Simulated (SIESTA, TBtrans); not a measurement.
# 5 atomic layers of GaSb(001), Sb-terminated, between W(100) leads (relaxed at zero bias, lead layers held): electron transport, part 2 of 3

A study of how the conductance of 5 atomic layers of GaSb(001), Sb-terminated, between W(100) leads (relaxed at zero bias, lead layers held) changes with the level of theory. The current runs along the third cell vector; the first and last atoms are layers of the leads.

SIESTA 5.4.2 and TBtrans 5.4.2; PBE, numerical atomic orbitals (DZP), PseudoDojo norm-conserving files converted to PSML; other levels are named step by step (the session's first sound run).

So far. Step 2 (Relaxation with the leads held): The path lists 12 of the run's 13 geometries; the energy of the last one is missing from the table. From the first geometry to the last the energy changes by -1.07 eV.

### Step 3. One principal layer of the lead

This step: PBE, numerical atomic orbitals (DZP), PseudoDojo norm-conserving files converted to PSML; periodic bulk run (SIESTA 5.4.2).

System of this step: principal layer of the lead. The cell holds 8 atoms: 8 W. Cell: a = 4.497 Å, b = 4.497 Å, c = 6.360 Å, α = 90.0°, β = 90.0°, γ = 90.0°. The structure's axis is c.

First the electrode alone: a periodic run of one principal layer, saved for the self-energies. Its Fermi level is the reference for all that follows.

Contents of ELEC.fdf:

```
SystemLabel ELEC
NumberOfAtoms 8
NumberOfSpecies 3
%block ChemicalSpeciesLabel
  1 74 W
  2 51 Sb
  3 31 Ga
%endblock ChemicalSpeciesLabel
LatticeConstant 1.0 Ang
%block LatticeVectors
  4.497199 0.000000 0.000000
  0.000000 4.497199 0.000000
  0.000000 0.000000 6.360000
%endblock LatticeVectors
AtomicCoordinatesFormat Ang
%block AtomicCoordinatesAndAtomicSpecies
  0.000000 0.000000 0.795000 1
  2.248600 2.248600 0.795000 1
  2.248600 0.000000 2.385000 1
  0.000000 2.248600 2.385000 1
  0.000000 0.000000 3.975000 1
  2.248600 2.248600 3.975000 1
  2.248600 0.000000 5.565000 1
  0.000000 2.248600 5.565000 1
%endblock AtomicCoordinatesAndAtomicSpecies
XC.Functional GGA
XC.Authors PBE
PAO.BasisSize DZP
PAO.EnergyShift 0.01 Ry
PAO.SplitNorm 0.15
Mesh.Cutoff 300 Ry
ElectronicTemperature 300 K
Spin non-polarized
MaxSCFIterations 200
SCF.MustConverge true
SCF.DM.Tolerance 0.0001
SCF.H.Tolerance 0.001 eV
SCF.Mixer.Method Pulay
SCF.Mixer.Weight 0.05
SCF.Mixer.History 10
WriteMullikenPop 1
%block kgrid.MonkhorstPack
  6 0 0 0.0
  0 6 0 0.0
  0 0 16 0.0
%endblock kgrid.MonkhorstPack
Diag.ParallelOverK true
TS.HS.Save true
TS.DE.Save true
```

Launch:

```bash
$ OMP_NUM_THREADS=1 mpirun -n 4 siesta ELEC.fdf > periodic.lead.out
```

The program printed:

```text
[set-up: chosen lines alone; mixer, timer, moment and ruler lines and repeats of a warning are left out throughout]
                           *  WELCOME TO SIESTA  *
reinit: Reading from file ELEC.fdf
reinit: System Label: ELEC
Semicore shell(s) with  8 electrons included in the valence for W
Semicore shell(s) with 10 electrons included in the valence for Sb
Semicore shell(s) with 10 electrons included in the valence for Ga
%block PAO.Basis                 # Define Basis set
# WARNING: This information might be incomplete!
W                     5                    # Species label, number of l-shells
 n=5   0   1                         # n, l, Nzeta
   2.777
   1.000
 n=6   0   2                         # n, l, Nzeta
   6.681      4.937
   1.000      1.000
 n=5   1   1                         # n, l, Nzeta
   3.293
   1.000
 n=6   1   1                         # n, l, Nzeta
   6.681
   1.000
 n=5   2   2                         # n, l, Nzeta
   5.647      3.913
   1.000      1.000
Sb                    4                    # Species label, number of l-shells
 n=5   0   2                         # n, l, Nzeta
   5.307      3.824
   1.000      1.000
 n=5   1   2                         # n, l, Nzeta
   6.817      4.987
   1.000      1.000
 n=4   2   1                         # n, l, Nzeta
   3.101
   1.000
 n=5   2   1                         # n, l, Nzeta
   6.817
   1.000
Ga                    4                    # Species label, number of l-shells
 n=4   0   2                         # n, l, Nzeta
   5.761      4.135
   1.000      1.000
 n=4   1   2                         # n, l, Nzeta
   7.969      5.866
   1.000      1.000
 n=3   2   1                         # n, l, Nzeta
   3.094
   1.000
 n=4   2   1                         # n, l, Nzeta
   7.969
   1.000
%endblock PAO.Basis
siesta: System type = bulk
initatomlists: Number of atoms, orbitals, and projectors:      8   152   256
redata: Spin configuration                          = none
redata: Mesh Cutoff                                 =   300.0000 Ry
redata: Max. number of SCF Iter                     =      200
Total number of electrons:   112.000000
siesta: k-grid: Number of k-points = 312
Attempting to read DM from file... Failed...
InitMesh: MESH = 48 x 48 x 72 = 165888
InitMesh: Mesh cutoff (required, used) =   300.000   314.848 Ry
[...]
iscf     Eharris(eV)        E_KS(eV)     FreeEng(eV)     dDmax    Ef(eV) dHmax(eV)
   scf:    1   -16476.007935   -16500.896190   -16500.900417  1.044238 -1.955937  5.315237
   scf:    2   -16502.315312   -16501.611034   -16501.615949  0.023557 -2.026431  4.903682
   scf:    3   -16508.234700   -16505.693063   -16505.698401  0.251295 -2.965513  0.025599
   scf:    4   -16505.693938   -16505.694057   -16505.699251  0.006399 -2.942671  0.096520
   scf:    5   -16505.695919   -16505.695063   -16505.700224  0.009257 -2.963990  0.009950
   scf:    6   -16505.695061   -16505.695062   -16505.700224  0.000090 -2.963917  0.010441
   scf:    7   -16505.695079   -16505.695072   -16505.700236  0.000881 -2.967606  0.000272
mix: Pulay -- inversion failed, > SVD [rank/size] 3 / 6
   scf:    8   -16505.695073   -16505.695072   -16505.700236  0.000011 -2.967560  0.000140
SCF Convergence by DM+H criterion
max |DM_out - DM_in|         :     0.0000114382
max |H_out - H_in|      (eV) :     0.0001398837
SCF cycle converged after 8 iterations
[...]
siesta: E_KS(eV) =           -16505.6951
[...]
Max    0.000010    constrained
[...]
siesta: Final energy (eV):
siesta:  Band Struct. =   -3528.799061
siesta:       Kinetic =    4407.123556
siesta:       Hartree =    1755.993813
siesta:         Edftu =       0.000000
siesta:       Eso     =       0.000000
siesta:    Ext. field =       0.000000
siesta:         Exch. =   -3359.629701
siesta:         Corr. =    -244.122887
siesta:     Bulk bias =       0.000000
siesta:   Exch.-corr. =   -3603.752588
siesta:  Ion-electron =   -8968.692185
siesta:       Ion-ion =  -10096.367669
siesta:       Ekinion =       0.000000
siesta: D3 dispersion =       0.000000
siesta:         Total =  -16505.695072
siesta:         Fermi =      -2.967560
[...]
WARNING: BASIS_ENTHALPY and BASIS_HARRIS_ENTHALPY files are deprecated. They will be removed in future releases.
[...]
Mulliken Atomic Populations:
Atom #   charge [q] valence [e]  Species
     1     0.000002   13.999998  W
     2    -0.000002   14.000002  W
     3     0.000000   14.000000  W
     4     0.000000   14.000000  W
     5     0.000002   13.999998  W
     6    -0.000002   14.000002  W
     7     0.000000   14.000000  W
     8     0.000000   14.000000  W
--------------------
 Total     0.000000
[...]
Job completed
Job completed
```

Wall time 23 s (4 MPI ranks of Intel Xeon Platinum 8375C at 2.90GHz (Ice Lake), shared host); peak memory 0.92 GiB.

This step gave:

```
free energy                                    : -16505.7002 eV
Fermi energy                                   : -2.968 eV
orbitals                                       : 152
largest coupling past the next principal layer : 0 eV
```

SIESTA lists orbital radii in bohr. The longest on the lead's atoms, 6.68 bohr, is 3.54 Å, so two such orbitals overlap up to 7.07 Å; the nearest atoms of layers two apart are 8.26 Å apart. The projectors of the pseudopotentials let the Hamiltonian reach a little farther than the overlap.

The open system couples each principal layer to its neighbours alone. The stored Hamiltonian has no element past the next layer.

### Step 4. The junction at zero bias, case PBE, DZP, periodic

This step: PBE, numerical atomic orbitals (DZP), PseudoDojo norm-conserving files converted to PSML; periodic run of the junction (SIESTA 5.4.2).

System of this step: 5 atomic layers of GaSb(001), Sb-terminated, between W(100) leads as built, then relaxed. The cell holds 31 atoms: 26 W, 3 Sb and 2 Ga. Cell: a = 4.497 Å, b = 4.497 Å, c = 29.413 Å, α = 90.0°, β = 90.0°, γ = 90.0°. Regions: left electrode layer, 8 atoms (8 W); scattering region, 15 atoms (10 W, 3 Sb and 2 Ga); right electrode layer, 8 atoms (8 W). The structure's axis is c.

The junction runs as a periodic cell, and its Hamiltonian is saved for the transmission.

Contents of DEV.fdf:

```
SystemLabel DEV
NumberOfAtoms 31
NumberOfSpecies 3
%block ChemicalSpeciesLabel
  1 74 W
  2 51 Sb
  3 31 Ga
%endblock ChemicalSpeciesLabel
LatticeConstant 1.0 Ang
%block LatticeVectors
  4.497199 0.000000 0.000000
  0.000000 4.497199 0.000000
  0.000000 0.000000 29.412821
%endblock LatticeVectors
AtomicCoordinatesFormat Ang
%block AtomicCoordinatesAndAtomicSpecies
  0.000000 0.000000 0.795000 1
  2.248600 2.248600 0.795000 1
  2.248600 0.000000 2.385000 1
  0.000000 2.248600 2.385000 1
  0.000000 0.000000 3.975000 1
  2.248600 2.248600 3.975000 1
  2.248600 0.000000 5.565000 1
  0.000000 2.248600 5.565000 1
  -0.000001 0.000001 7.151607 1
  2.248599 2.248600 7.205353 1
  2.248594 -0.000000 8.695824 1
  0.000000 2.248600 8.676970 1
  -0.000005 0.000001 10.444593 2
  2.248598 0.000001 12.323038 3
  2.248600 2.248600 13.910658 2
  0.000000 2.248601 15.497263 3
  0.000001 0.000001 17.379504 2
  2.248600 0.000001 19.152445 1
  -0.000000 2.248600 19.136799 1
  -0.000000 -0.000003 20.678409 1
  2.248598 2.248598 20.624830 1
  2.248597 -0.000017 22.270491 1
  -0.000003 2.248594 22.275528 1
  0.000000 0.000000 23.847821 1
  2.248600 2.248600 23.847821 1
  2.248600 0.000000 25.437821 1
  0.000000 2.248600 25.437821 1
  0.000000 0.000000 27.027821 1
  2.248600 2.248600 27.027821 1
  2.248600 0.000000 28.617821 1
  0.000000 2.248600 28.617821 1
%endblock AtomicCoordinatesAndAtomicSpecies
XC.Functional GGA
XC.Authors PBE
PAO.BasisSize DZP
PAO.EnergyShift 0.01 Ry
PAO.SplitNorm 0.15
Mesh.Cutoff 300 Ry
ElectronicTemperature 300 K
Spin non-polarized
MaxSCFIterations 200
SCF.MustConverge true
SCF.DM.Tolerance 0.0001
SCF.H.Tolerance 0.001 eV
SCF.Mixer.Method Pulay
SCF.Mixer.Weight 0.05
SCF.Mixer.History 10
WriteMullikenPop 1
%block kgrid.MonkhorstPack
  6 0 0 0.0
  0 6 0 0.0
  0 0 2 0.0
%endblock kgrid.MonkhorstPack
%block TS.Elecs
  Left
  Right
%endblock TS.Elecs
%block TS.Elec.Left
  HS ELEC.TSHS
  DM-init bulk
  chemical-potential Left
  semi-inf-direction -A3
  electrode-position 1
  bulk true
  Eta 0.0001 eV
  Out-of-core true
  tbt.Out-of-core false
%endblock TS.Elec.Left
%block TS.Elec.Right
  HS ELEC.TSHS
  DM-init bulk
  chemical-potential Right
  semi-inf-direction +A3
  electrode-position end -1
  bulk true
  Eta 0.0001 eV
  Out-of-core true
  tbt.Out-of-core false
%endblock TS.Elec.Right
%block TS.ChemPots
  Left
  Right
%endblock TS.ChemPots
%block TS.ChemPot.Left
  mu V/2
  contour.eq
    begin
      C-Left
      T-Left
    end
%endblock TS.ChemPot.Left
%block TS.Contour.C-Left
  part circle
  from -100.0 eV + V/2 to -10 kT + V/2
  points 40
  method g-legendre
%endblock TS.Contour.C-Left
%block TS.Contour.T-Left
  part tail
  from prev to inf
  points 10
  method g-fermi
%endblock TS.Contour.T-Left
%block TS.ChemPot.Right
  mu -V/2
  contour.eq
    begin
      C-Right
      T-Right
    end
%endblock TS.ChemPot.Right
%block TS.Contour.C-Right
  part circle
  from -100.0 eV - V/2 to -10 kT - V/2
  points 40
  method g-legendre
%endblock TS.Contour.C-Right
%block TS.Contour.T-Right
  part tail
  from prev to inf
  points 10
  method g-fermi
%endblock TS.Contour.T-Right
TS.Elecs.Neglect.Principal true
TS.Contours.Eq.Pole 2.5 eV
%block TS.Contours.nEq
  neq
%endblock TS.Contours.nEq
%block TS.Contour.nEq.neq
  part line
  from -|V|/2 - 5 kT to |V|/2 + 5 kT
  delta 0.02 eV
  method mid-rule
%endblock TS.Contour.nEq.neq
Diag.ParallelOverK true
SaveElectrostaticPotential true
DM.UseSaveDM true
SolutionMethod diagon
TS.HS.Save true
```

Launch:

```bash
$ OMP_NUM_THREADS=1 mpirun -n 4 siesta DEV.fdf > periodic.scf0.out
```

The program printed:

```text
[set-up: chosen lines alone; mixer, timer, moment and ruler lines and repeats of a warning are left out throughout]
                           *  WELCOME TO SIESTA  *
reinit: Reading from file DEV.fdf
reinit: System Label: DEV
Semicore shell(s) with  8 electrons included in the valence for W
Semicore shell(s) with 10 electrons included in the valence for Sb
Semicore shell(s) with 10 electrons included in the valence for Ga
# WARNING: This information might be incomplete!
siesta: System type = bulk
initatomlists: Number of atoms, orbitals, and projectors:     31   584   922
redata: Spin configuration                          = none
redata: Mesh Cutoff                                 =   300.0000 Ry
redata: Max. number of SCF Iter                     =      200
Total number of electrons:   435.000000
siesta: k-grid: Number of k-points = 46
Attempting to read DM from file... Failed...
InitMesh: MESH = 48 x 48 x 320 = 737280
InitMesh: Mesh cutoff (required, used) =   300.000   314.848 Ry
[...]
iscf     Eharris(eV)        E_KS(eV)     FreeEng(eV)     dDmax    Ef(eV) dHmax(eV)
   scf:    1   -64927.516084   -65136.901599   -65136.926809  1.346907 -2.331383 43.667623
   scf:    2   -61219.726000   -64035.703797   -64035.754298  0.524896 -2.612187184.142681
   scf:    3   -64952.142985   -65194.326188   -65194.358789  0.542572 -2.515604 25.030691
   scf:    4   -65213.614153   -65205.712078   -65205.744734  0.049168 -2.571254 13.587314
   scf:    5   -65211.408897   -65209.528486   -65209.564973  0.052143 -2.640145  8.758046
   scf:    6   -65213.170949   -65212.494320   -65212.537848  0.060673 -2.731108  5.759835
   scf:    7   -65223.777509   -65219.398845   -65219.442767  0.239452 -3.187685  3.303920
   scf:    8   -65215.847114   -65218.940112   -65218.984064  0.049205 -3.204164  6.092682
   scf:    9   -65220.226060   -65220.108681   -65220.153790  0.013369 -3.235281  0.962313
   scf:   10   -65220.003310   -65220.087788   -65220.132697  0.005948 -3.243069  1.466481
   scf:   11   -65219.615807   -65219.898437   -65219.943369  0.008391 -3.251207  3.079086
   scf:   12   -65218.849919   -65219.909136   -65219.955139  0.013025 -3.266709  2.992237
   scf:   13   -65219.254658   -65220.008710   -65220.053831  0.011150 -3.256241  2.417932
   scf:   14   -65220.205685   -65220.177900   -65220.223506  0.004937 -3.261142  0.200961
   scf:   15   -65220.179558   -65220.179478   -65220.225140  0.000784 -3.261936  0.137949
   scf:   16   -65220.181684   -65220.180707   -65220.226420  0.002809 -3.262903  0.043841
   scf:   17   -65220.180981   -65220.180855   -65220.226585  0.000806 -3.263098  0.022498
   scf:   18   -65220.181018   -65220.180954   -65220.226692  0.000620 -3.262830  0.022889
   scf:   19   -65220.180971   -65220.180963   -65220.226701  0.000098 -3.262854  0.016205
   scf:   20   -65220.181016   -65220.180994   -65220.226734  0.000545 -3.263123  0.006446
   scf:   21   -65220.180996   -65220.180996   -65220.226738  0.000171 -3.263328  0.005099
   scf:   22   -65220.181000   -65220.180999   -65220.226741  0.000106 -3.263517  0.003446
   scf:   23   -65220.181000   -65220.181000   -65220.226742  0.000119 -3.263772  0.001179
   scf:   24   -65220.181001   -65220.181000   -65220.226742  0.000025 -3.263824  0.000734
SCF Convergence by DM+H criterion
max |DM_out - DM_in|         :     0.0000249733
max |H_out - H_in|      (eV) :     0.0007338308
SCF cycle converged after 24 iterations
[...]
siesta: E_KS(eV) =           -65220.1810
[...]
Max    0.365329    constrained
[...]
siesta: Final energy (eV):
siesta:  Band Struct. =  -13022.680747
siesta:       Kinetic =   22071.321403
siesta:       Hartree =   46690.376207
siesta:         Edftu =       0.000000
siesta:       Eso     =       0.000000
siesta:    Ext. field =       0.000000
siesta:         Exch. =  -13743.920792
siesta:         Corr. =    -957.103051
siesta:     Bulk bias =       0.000000
siesta:   Exch.-corr. =  -14701.023843
siesta:  Ion-electron = -118559.113963
siesta:       Ion-ion =    -721.740804
siesta:       Ekinion =       0.000000
siesta: D3 dispersion =       0.000000
siesta:         Total =  -65220.181000
siesta:         Fermi =      -3.263824
siesta: Atomic forces (eV/Ang):
siesta:      1    0.000009    0.000010   -0.003100
siesta:      2   -0.000005   -0.000006    0.040428
siesta:      3   -0.000008    0.000009    0.057966
siesta:      4    0.000008   -0.000007   -0.064861
siesta:      5    0.000008    0.000006    0.173010
siesta:      6   -0.000007   -0.000009    0.301203
siesta:      7   -0.000012    0.000010    0.093289
siesta:      8    0.000000    0.000001   -0.088608
siesta:      9   -0.000010   -0.000007   -0.211860
siesta:     10    0.000008   -0.000001   -0.028285
siesta:     11    0.000007    0.000004   -0.213460
siesta:     12    0.000002   -0.000036    0.094849
siesta:     13    0.000001   -0.000003    0.253872
siesta:     14   -0.000005   -0.000003   -0.209172
siesta:     15   -0.000004    0.000003   -0.005181
siesta:     16    0.000003    0.000000    0.220599
siesta:     17   -0.000003   -0.000006   -0.211642
siesta:     18   -0.000002   -0.000005   -0.077891
siesta:     19   -0.000007   -0.000014    0.203769
siesta:     20   -0.000022   -0.000001    0.232957
siesta:     21    0.000005   -0.000071    0.044286
siesta:     22    0.000039    0.000588   -0.098496
siesta:     23    0.000028   -0.000012   -0.365329
siesta:     24   -0.000010   -0.000036   -0.047328
siesta:     25   -0.000027   -0.000108   -0.184363
siesta:     26   -0.000008    0.000010    0.131610
siesta:     27    0.000008   -0.000008    0.019036
siesta:     28    0.000008    0.000005   -0.003363
siesta:     29   -0.000007   -0.000009   -0.045037
siesta:     30   -0.000007    0.000007    0.046765
siesta:     31    0.000007   -0.000008   -0.047351
siesta: ----------------------------------------
siesta:    Tot   -0.000005    0.000303    0.008311
[...]
WARNING: BASIS_ENTHALPY and BASIS_HARRIS_ENTHALPY files are deprecated. They will be removed in future releases.
[...]
Mulliken Atomic Populations:
Atom #   charge [q] valence [e]  Species
     1    -0.002764   14.002764  W
     2    -0.005021   14.005021  W
     3     0.001691   13.998309  W
     4     0.003115   13.996885  W
     5    -0.009310   14.009310  W
     6    -0.015789   14.015789  W
     7     0.008154   13.991846  W
     8     0.012874   13.987126  W
     9    -0.051761   14.051761  W
    10    -0.147057   14.147057  W
    11     0.207299   13.792701  W
    12     0.257733   13.742267  W
    13    -0.151970   15.151970  Sb
    14    -0.405058   13.405058  Ga
    15     0.589129   14.410871  Sb
    16    -0.404939   13.404939  Ga
    17    -0.147357   15.147357  Sb
    18     0.254637   13.745363  W
    19     0.204372   13.795628  W
    20    -0.048694   14.048694  W
    21    -0.144597   14.144597  W
    22     0.012043   13.987957  W
    23     0.007793   13.992207  W
    24    -0.012381   14.012381  W
    25    -0.019135   14.019135  W
    26     0.005086   13.994914  W
    27     0.003859   13.996141  W
    28    -0.003412   14.003412  W
    29    -0.005675   14.005675  W
    30     0.003535   13.996465  W
    31     0.003601   13.996399  W
--------------------
 Total     0.000000
[...]
Job completed
Job completed
```

Elapsed: 3.5 min, on 4 MPI ranks; peak memory 1.6 GiB.

This step gave:

```
free energy  : -65220.2267 eV
Fermi energy : -3.264 eV
orbitals     : 584
lead step    : 0.05444 eV
```

This run is periodic; the leads' self-energies come in only at the next step. Counted from each run's Fermi level, the end layer's on-site energies lie 0.054 eV from those of the bulk electrode, a step that scatters a little. The largest force on an atom between the electrode layers is 0.37 eV/Å.

[end of part 2 of 3]

[Logs are printed without paths, hosts, clocks, repeated set-up lines and the standing remarks that a program may print on its own settings, such as how far it seeks lower states.]

[Hosts, paths, dates, database ids (printed as entryN), source tags and the programs' standing remarks are cut or masked in the printed files.]

[The hand estimate by Mott's formula is printed only where it lies within 25 % of the full integral.]
